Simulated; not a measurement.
# 3-layer 1T-PtTe2 (AA) in a perpendicular field, part 2 of 3

What dipole does a perpendicular field induce in the 3-layer 1T-PtTe2 (AA)? A positive field points along +c.

Plane-wave DFT, PBE-D3(BJ), built-in PAW (set soft_1); PAW set soft_1.

So far. Step 2 (Relaxation): The lattice constant a goes from 4.020 to 4.026 Å.

### 3. Single point, field 0

A sawtooth potential applies the field, turning back in the middle of the vacuum. With the dipole correction the typed value is the field outside the slab. The induced dipole is small, so the SCF threshold is tight.

The cell differs from the one that the last finished run ended in (c 58.845 → 31.061 Å).

Contents of input.yaml:

```yaml
crystal:
  lattice:
    - [4.0262254167, 0.0, 0.0]
    - [-2.0131127083, 3.4868134922, 0.0]
    - [0.0, 0.0, 31.0606073316]
  atoms:
    - { symbol: Te, position: [0.6666666667, 0.3333333333, 0.2897560857] }
    - { symbol: Pt, position: [0.0, 0.0, 0.3348672541] }
    - { symbol: Te, position: [0.3333333333, 0.6666666667, 0.3784074887] }
    - { symbol: Te, position: [0.6666666667, 0.3333333333, 0.4558728919] }
    - { symbol: Pt, position: [0.0, 0.0, 0.5] }
    - { symbol: Te, position: [0.3333333333, 0.6666666667, 0.5441271081] }
    - { symbol: Te, position: [0.6666666667, 0.3333333333, 0.6215925113] }
    - { symbol: Pt, position: [0.0, 0.0, 0.6651327459] }
    - { symbol: Te, position: [0.3333333333, 0.6666666667, 0.7102439143] }
kpoints:
  mp_grid: { grid: [12, 12, 1] }
  band_path:
    path: [[0, 0, 0], [0.5, 0, 0], [0.33333333, 0.33333333, 0], [0, 0, 0]]
    npoints: 16
hamiltonian:
  xc: pbe
  dispersion: d3bj
  pseudopotentials: { kind: paw, paw: { folder: soft_1 } }
scf:
  occupations: { method: fermi_dirac, width: 0.02585 }
  convergence: { dr2_threshold: 1.0e-10 }
efield:
  axis: 3
  dipole_correction: true
  ramp_position: 0.97
  ramp_width: 0.06
  amplitude: 0
output:
  dos: { projected: true, e_range: [-6, 5] }
  write_potential: true
  write_density: true
  volumetric_format: npy
  elf: true
```

Started as:

```sh
dft run input.yaml --threads 4 --pin off --max-ram 8192MiB --backend cpu --events-out ev --progress --plain --runs-dir out
```

Numbers of over 12 decimals in the logs are rounded to 6 here.

Log:

```text
[...]
Crystal: 9 atoms, lattice volume = 436.050 Å³
Basis set: ecut = 420 eV, 8563 PW (Γ)
Bands: 90, of which v1, the nominal top of the filled ones, is band 75 counted from 1 (74 counted from 0)
Symmetry: 6 space group operations
k-points: 19 of 144 (time reversal used)
[...]
SCF iter   1: F=—  HF=-79463.174632 eV  |F-HF|=—  |Δ(HF+E_count)|=         —  Δρ=3.91e-2  dr2=6.27e0  ethr=3.10e-3  p=0.000 e·Å  D=9.09e-14 V/Å  ΔV_dip=-0.00 eV  dr2_dipole=2.74e-7  V_vac-E_F(+/−)=4.25/4.25 eV  ⟨swp⟩=9.6  Hψ=7631  notcnv=0  defer=32
efield: sawtooth ramp at fractional position 0.9700 (set: `efield.ramp_position`, or a place that a band, a saddle search or an elastic batch's reference lends), width 0.0600; the density the first Hamiltonian is built on has a dipole p = 0.000 e·Å; the dipole correction subtracts the counter field D = 9.09e-14 V/Å, which shifts the + side's vacuum level by -0.00 eV against the − side's; the planar-averaged density in the ramp window peaks in size at 7.2e-6 e/Å³
[...]
SCF iter   2: F=—  HF=-79462.642203 eV  |F-HF|=—  |Δ(HF+E_count)|=   5.32e-1  Δρ=2.17e-2  dr2=2.34e0  ethr=3.10e-3  p=-0.000 e·Å  D=-1.87e-5 V/Å  ΔV_dip=0.00 eV  dr2_dipole=1.45e-7  V_vac-E_F(+/−)=4.26/4.26 eV  ⟨swp⟩=3.0  Hψ=3577  notcnv=0  defer=153
[...]
SCF iter  13: F=-79462.070243 eV  HF=-79462.070243 eV  |F-HF|=5.82e-11  |Δ(HF+E_count)|=  5.82e-11  Δρ=5.65e-8  dr2=2.50e-11  ethr=1.00e-12  p=-0.000 e·Å  D=-1.15e-8 V/Å  ΔV_dip=0.00 eV  dr2_dipole=3.98e-13  V_vac-E_F(+/−)=4.32/4.32 eV  ⟨swp⟩=14.5  Hψ=8406  notcnv=0
SCF 1 converged in 13 iterations: F = -79462.070243 eV  dr2 = 2.50e-11
[...]
NSCF: frozen V_eff on 49 k-points
efield: sawtooth ramp at fractional position 0.9700 (kept from the solve that this one continues, or follows in the run), width 0.0600; the density the first Hamiltonian is built on has a dipole p = -0.000 e·Å; the dipole correction subtracts the counter field D = -1.15e-8 V/Å, which shifts the + side's vacuum level by +0.00 eV against the − side's; the planar-averaged density in the ramp window peaks in size at 7.1e-6 e/Å³
[...]
SCF converged after 13 iterations
Free energy (F): -79462.070243 eV
[...]
Internal energy: -79462.056394 eV  (E = F + TS)
E sigma→0 (E₀):  -79462.063318 eV
Entropy (-TS):   -0.013849 eV (-1.539 meV/atom)
Fermi energy:    4.832470 eV
Dipole field:    D = 0.000001 V/Å  (p = 0.000001 e·Å, saw-weighted, corrected)
Work function:   Φ+ = 4.3210 eV   Φ− = 4.3211 eV
Levels:          The Fermi level and band energies are counted from a zero that moves with the ramp; work functions are not
[...]
--- Band table (eV; the first three rows and the last of 19) ---
  k-point 0: bands = [... 71 lower, 4.3289, 4.3289, 4.5070, 5.6975, 5.9309, 5.9309, 6.5183, 6.5183, ... 11 higher]
  k-point 1: bands = [... 71 lower, 4.0166, 4.2977, 4.9545, 5.2107, 5.7957, 5.9669, 6.1952, 6.4137, ... 11 higher]
  k-point 2: bands = [... 71 lower, 3.8080, 4.1116, 4.1286, 4.8254, 5.5434, 5.5737, 5.7662, 6.2895, ... 11 higher]
  k-point 18: bands = [... 71 lower, 2.5214, 2.5214, 2.9392, 2.9392, 4.7690, 4.7690, 5.7370, 5.7370, ... 11 higher]
```

Run time: 77 s. Hardware: 4 threads of Arm Neoverse V1, shared host; peak memory 1.9 GiB; 5.1 min of CPU time.

Numbers from this step:

| Item | Value |
| --- | --- |
| energy at zero smearing | -79462.0633 eV |
| work function, upper face | 4.321 eV |
| dipole along the normal | 1.36e-6 e·Å |

Running mean over a fixed 2.7 Å (it still follows the layers) of the planar mean; the ramp of the sawtooth is left out. Table of electron's electrostatic potential energy less the Fermi level by z:

z (Å), electron's electrostatic potential energy less the Fermi level (eV) and a bar from the least value:
```
      3.5       4.32 ##############################
      4.0       4.32 ##############################
      4.5       4.32 ##############################
      5.0       4.31 ##############################
      5.5       4.30 ##############################
      6.0       4.24 ##############################
      6.5       4.01 #############################
      7.0       3.12 ###########################
      7.5       1.47 #######################
      8.0      -0.29 ###################
      8.5      -2.51 ##############
      9.0      -5.05 ########
      9.5      -7.34 ###
     10.0      -8.33 #
     10.5      -8.49 
     11.0      -8.20 #
     11.5      -6.81 ####
     12.0      -4.85 #########
     12.5      -3.83 ###########
     13.0      -3.49 ############
     13.5      -3.94 ###########
     14.0      -5.10 ########
     14.5      -7.14 ###
     15.0      -8.42 #
     15.5      -8.66 
     16.0      -8.48 
     16.5      -7.36 ###
     17.0      -5.32 ########
     17.5      -4.03 ###########
     18.0      -3.51 ############
     18.5      -3.76 ###########
     19.0      -4.67 #########
     19.5      -6.56 #####
     20.0      -8.11 #
     20.5      -8.48 
     21.0      -8.38 #
     21.5      -7.53 ###
     22.0      -5.37 ########
     22.5      -2.80 ##############
     23.0      -0.53 ###################
     23.5       1.27 #######################
     24.0       2.94 ###########################
     24.5       3.95 #############################
     25.0       4.22 ##############################
     25.5       4.29 ##############################
     26.0       4.31 ##############################
     26.5       4.32 ##############################
     27.0       4.32 ##############################
     27.5       4.32 ##############################
```

The density of states has structure finer than the step of the table below, so its rows give means over 0.2 eV, whole bins alone (the curve runs from -6 to 1.99 eV). Peaks (eV: height): -5.61: 22.3, -5.20: 27.5, -4.21: 21.5, -4.10: 20.4, -3.49: 25.9, -3.38: 23.1, 0.64: 17.9.

Density of states against energy, zero at the Fermi level; means over each step:

energy (eV), density of states (states/eV a cell) and a bar:
```
     -5.8        6.1 #########
     -5.6       11.7 ##################
     -5.4       14.1 ######################
     -5.2       13.9 ######################
     -5.0        8.4 ############
     -4.8        6.4 #########
     -4.6        8.3 ############
     -4.4        8.1 ############
     -4.2       17.9 ############################
     -4.0       16.2 ##########################
     -3.8        6.4 #########
     -3.6        7.0 ##########
     -3.4       18.8 ##############################
     -3.2        8.6 #############
     -3.0        8.2 ############
     -2.8        7.1 ##########
     -2.6        7.7 ###########
     -2.4        7.6 ###########
     -2.2        8.0 ############
     -2.0        6.6 #########
     -1.8        7.9 ############
     -1.6        7.0 ##########
     -1.4        5.8 ########
     -1.2        5.7 ########
     -1.0        4.7 ######
     -0.8        3.7 #####
     -0.6        2.1 ##
     -0.4        1.5 #
     -0.2        1.1 
      0.0        5.1 #######
      0.2        4.9 #######
      0.4        2.1 ##
      0.6        8.7 #############
      0.8        6.8 ##########
      1.0        5.0 #######
      1.2        5.0 #######
      1.4        4.7 ######
      1.6        8.1 ############
      1.8        3.6 ####
```

Projected DOS per atom over height of the atomic layer and energy from the Fermi level. Layers: Te Pt Te Te Pt Te Te Pt Te from below.

Values in states/eV, 22 rows by 9 columns, each cell a mean:
```
0.47 0.33 0.77 1.06 0.53 1.06 0.77 0.33 0.47
0.70 0.45 0.80 0.72 0.39 0.72 0.80 0.45 0.70
0.83 0.54 0.80 0.24 0.16 0.24 0.80 0.54 0.83
1.03 0.69 0.88 0.73 0.54 0.73 0.88 0.69 1.03
0.39 0.27 0.23 0.43 0.41 0.43 0.23 0.27 0.39
0.62 0.38 0.31 0.60 0.57 0.60 0.31 0.38 0.62
0.26 0.06 0.15 0.21 0.06 0.21 0.15 0.06 0.26
0.54 0.11 0.39 0.38 0.11 0.38 0.39 0.11 0.54
0.90 0.26 0.71 0.51 0.22 0.51 0.71 0.26 0.90
0.91 0.41 0.73 0.69 0.41 0.69 0.73 0.41 0.91
0.97 0.68 0.79 0.86 0.59 0.86 0.79 0.68 0.97
1.00 0.89 0.78 0.70 0.69 0.70 0.78 0.89 1.00
0.77 1.02 0.69 0.72 1.08 0.72 0.69 1.02 0.77
0.56 1.26 0.54 0.70 1.28 0.70 0.54 1.26 0.56
0.40 3.88 0.44 0.47 2.30 0.47 0.44 3.88 0.40
0.15 1.87 0.20 0.27 3.57 0.27 0.20 1.87 0.15
0.59 3.81 0.71 0.63 4.02 0.63 0.71 3.81 0.59
0.83 2.28 0.53 0.54 2.31 0.54 0.53 2.28 0.83
0.78 1.44 0.31 0.43 1.23 0.43 0.31 1.44 0.78
0.85 2.24 0.73 0.67 1.69 0.67 0.73 2.24 0.85
1.02 3.03 1.09 0.80 2.42 0.80 1.09 3.03 1.02
0.37 0.72 0.74 0.76 1.26 0.76 0.74 0.72 0.37
```
Columns: height of the atomic layer (Å) from 9 to 22.1 (not evenly spaced); rows upwards: energy from the Fermi level (eV) from -5.96 to 1.96.

The electronic bands at the labelled points (eV, zero at the Fermi level):

| point | band 72 | band 73 | band 74 | band 75 | band 76 | band 77 | band 78 | band 79 |
| --- | --- | --- | --- | --- | --- | --- | --- | --- |
| Γ | -0.50 | -0.50 | -0.33 | 0.86 | 1.10 | 1.10 | 1.69 | 1.69 |
| halfway | -1.37 | -1.09 | -1.00 | -0.39 | 0.01 | 0.62 | 0.87 | 1.39 |
| M | -2.76 | -2.39 | -1.96 | -1.13 | 0.38 | 0.59 | 1.23 | 1.45 |
| halfway | -2.27 | -2.14 | -1.70 | -1.46 | 0.14 | 0.63 | 0.66 | 1.15 |
| K | -2.31 | -2.31 | -1.89 | -1.89 | -0.06 | -0.06 | 0.90 | 0.90 |
| halfway | -1.49 | -1.43 | -1.12 | -0.46 | 0.29 | 0.50 | 0.70 | 0.91 |
| Γ | -0.50 | -0.50 | -0.33 | 0.86 | 1.10 | 1.10 | 1.69 | 1.69 |

Valence density in the ca plane at fractional y = 0.000, with atoms of Pt within 0.2 Å of it. It is the smooth field of the valence electrons, not physical close to the nuclei.

Values in units of 1e0 e/Å³, 6 rows by 16 columns, each cell a mean:
```
0.0 0.0 0.0 0.0 0.0 0.0 0.0 0.2 4.5 3.8 0.2 0.0 0.1 3.4 4.9 0.3
0.0 0.0 0.0 0.0 0.0 0.0 0.1 0.2 0.6 0.5 0.2 0.1 0.2 0.5 0.6 0.2
0.0 0.0 0.0 0.0 0.0 0.0 0.1 0.3 0.2 0.2 0.3 0.2 0.3 0.2 0.2 0.3
0.0 0.0 0.0 0.0 0.0 0.0 0.1 0.3 0.2 0.2 0.3 0.2 0.3 0.2 0.2 0.3
0.0 0.0 0.0 0.0 0.0 0.0 0.0 0.2 1.2 1.0 0.2 0.1 0.2 0.9 1.3 0.2
0.0 0.0 0.0 0.0 0.0 0.0 0.0 0.2 6.0 5.0 0.2 0.0 0.2 4.6 6.4 0.3
```
Columns run along c (16.0 Å, from fractional 0.05 to 0.57 of the cell), rows up along a (4.0 Å). Atoms in or near the plane, at fractional coordinates: Pt at (0.33, 0.00), Pt at (0.50, 0.00).

Electrostatic potential energy in the ca plane at fractional y = 0.000, with atoms of Pt within 0.2 Å of it. With pseudopotentials it is smooth inside the atoms' cores, unlike the true potential.

Ten even steps from '0' (-56 eV) to '9' (9 eV), each cell a mean:
```
99999999999999999999984000289999999850002799
99999999999999999999997312689999999973125899
99999999999999999999998777899999999988778999
99999999999999999999999999998999999999999989
99999999999999999998889999988899988889999888
99999999999999999998889999988899988889999888
99999999999999999999889999988899998899999888
99999999999999999999999888999999999998889999
99999999999999999999998545799999999986457899
99999999999999999999985100489999999961003799
99999999999999999999983000279999999840001699
```
Columns run along c (16.0 Å, from fractional 0.05 to 0.57 of the cell; values clipped at the 3rd and 97th percentile), rows up along a (4.0 Å). Atoms in or near the plane, at fractional coordinates: Pt at (0.33, 0.00), Pt at (0.50, 0.00).

ELF in the ca plane at fractional y = 0.000, with atoms of Pt within 0.2 Å of it. It is the smooth field of the valence electrons, not physical close to the nuclei.

Ten even steps from '0' (0.00) to '9' (0.69), each cell a mean:
```
00000000000000000001347888753200013468887542
00000000000000000012344677544210023446775442
00000000000000001345554454455421135554544554
00000000000000124678776434577642367764345776
00000000000000247998776433677764577764335777
00000000000000247999776423567764577764235677
00000000000000136898776434677753467764335777
00000000000000013466765444566532256654445666
00000000000000000123444565444310124445664443
00000000000000000012346787643200013457886432
00000000000000000001357888853200013478888642
```
Columns run along c (16.0 Å, from fractional 0.05 to 0.57 of the cell), rows up along a (4.0 Å). Atoms in or near the plane, at fractional coordinates: Pt at (0.33, 0.00), Pt at (0.50, 0.00).

The work function of the upper face is 4.32 eV.

### 4. Single point, field 0.1 V/Å

input.yaml: that of step 3 with these lines changed.

```diff
@@ -30,7 +30,6 @@
   dipole_correction: true
-  ramp_position: 0.97
-  ramp_width: 0.06
-  amplitude: 0
+  ramp_position: 0.9517
+  ramp_width: 0.0966
+  amplitude: 0.1
 output:
-  dos: { projected: true, e_range: [-6, 5] }
   write_potential: true
@@ -38,2 +37 @@
   volumetric_format: npy
-  elf: true
```

Log:

```text
[...]
Crystal: 9 atoms, lattice volume = 436.050 Å³
Basis set: ecut = 420 eV, 8563 PW (Γ)
Bands: 90, of which v1, the nominal top of the filled ones, is band 75 counted from 1 (74 counted from 0)
Symmetry: 6 space group operations
k-points: 19 of 144 (time reversal used)
[...]
k-point 0: bands = [... 71 lower, 4.3285, 4.3285, 4.5064, 5.6969, 5.9304, 5.9304, 6.5178, 6.5178, ... 11 higher]
  k-point 1: bands = [... 71 lower, 4.0164, 4.2972, 4.9539, 5.2102, 5.7952, 5.9663, 6.1945, 6.4132, ... 11 higher]
  k-point 2: bands = [... 71 lower, 3.8082, 4.1112, 4.1281, 4.8248, 5.5429, 5.5731, 5.7656, 6.2889, ... 11 higher]
  k-point 18: bands = [... 71 lower, 2.5209, 2.5209, 2.9330, 2.9445, 4.7636, 4.7732, 5.7364, 5.7365, ... 11 higher]
[key lines of the parts left out:]
SCF converged after 14 iterations
Free energy (F): -79462.076339 eV
Fermi energy:    4.831906 eV
Dipole field:    D = 0.050603 V/Å  (p = 0.121941 e·Å, saw-weighted, corrected)
```

Elapsed: 76 s, on 4 threads; peak memory 1.7 GiB.

The dipole is 0.122 e·Å.

### 5. Single point, field -0.1 V/Å

input.yaml: that of step 4 with these lines changed.

```diff
@@ -32,3 +32,3 @@
   ramp_width: 0.0966
-  amplitude: 0.1
+  amplitude: -0.1
 output:
```

Log:

```text
[...]
Crystal: 9 atoms, lattice volume = 436.050 Å³
Basis set: ecut = 420 eV, 8563 PW (Γ)
Bands: 90, of which v1, the nominal top of the filled ones, is band 75 counted from 1 (74 counted from 0)
Symmetry: 6 space group operations
k-points: 19 of 144 (time reversal used)
[...]
k-point 0: bands = [... 71 lower, 4.3285, 4.3285, 4.5064, 5.6969, 5.9304, 5.9304, 6.5178, 6.5178, ... 11 higher]
  k-point 1: bands = [... 71 lower, 4.0164, 4.2972, 4.9539, 5.2102, 5.7952, 5.9663, 6.1945, 6.4132, ... 11 higher]
  k-point 2: bands = [... 71 lower, 3.8082, 4.1112, 4.1281, 4.8248, 5.5429, 5.5731, 5.7656, 6.2889, ... 11 higher]
  k-point 18: bands = [... 71 lower, 2.5209, 2.5209, 2.9330, 2.9445, 4.7636, 4.7732, 5.7364, 5.7365, ... 11 higher]
[key lines of the parts left out:]
SCF converged after 14 iterations
Free energy (F): -79462.076339 eV
Fermi energy:    4.831906 eV
Dipole field:    D = -0.050603 V/Å  (p = -0.121941 e·Å, saw-weighted, corrected)
```

Elapsed: 77 s, on 4 threads; peak memory 1.7 GiB; 5.1 min of CPU time.

The dipole is -0.122 e·Å.

(Continued in part 3 of 3.)

[Logs are printed without paths, hosts, clocks, repeated set-up lines and the standing remarks that a program may print on its own settings, such as how far it seeks lower states.]

[Hosts, paths, dates, database ids (printed as entryN), source tags and the programs' standing remarks are cut or masked in the printed files.]

[Maps of the electrostatic potential energy from the program leave out the sawtooth potential of an applied field or a dipole correction, so their vacuum need not be flat; planar profiles and work functions include it.]

[The density of states shown here was stored with 400 of the rows of the run's finer table, so its peaks can read low, often by over a quarter, or be missed, and its means over a window can be off by a tenth or more.]
